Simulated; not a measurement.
```xyz
8
Lattice="5.066 0.000 0.000 0.000 5.066 0.000 0.000 0.000 5.066" Properties=species:S:1:pos:R:3 pbc="T T T" subject="CdMo3: relaxing a made-up structure" method="DFT, r2SCAN, plane-wave PAW, files of the set soft_1, scalar-relativistic, no spin, cell and ions relaxed at zero pressure; PAW set soft_1 (and 1 further level or step)" program="unnamed code" settings_of_one_run="cutoff 500 eV, 5×5×5 k-mesh, Fermi-Dirac occupations, smearing width 0.05 eV, PAW set soft 1" cost="2 runs, 39 s in all on 4 threads of Arm Neoverse V1, shared host (the runs of this entry)" notes="Bands cross the Fermi level, so it is a metal or semimetal at this level. The runs have no spin, and magnetism wasn’t tested." space_group_relaxed="Pm-3n" conventional_cell="a = 5.066, b = 5.066, c = 5.066 Å; α = 90.0°, β = 90.0°, γ = 90.0°" volume_per_atom="16.25 Å³ (guess 17.10)"
Cd    2.533    2.533    2.533
Cd    0.000    0.000    0.000
Mo    0.000    2.533    1.267
Mo    0.000    2.533    3.800
Mo    2.533    1.267    0.000
Mo    3.800    0.000    2.533
Mo    2.533    3.800    0.000
Mo    1.267    0.000    2.533
```

[Logs are printed without paths, hosts, clocks, repeated set-up lines and the standing remarks that a program may print on its own settings, such as how far it seeks lower states.]

[Hosts, paths, dates, database ids (printed as entryN), source tags and the programs' standing remarks are cut or masked in the printed files.]
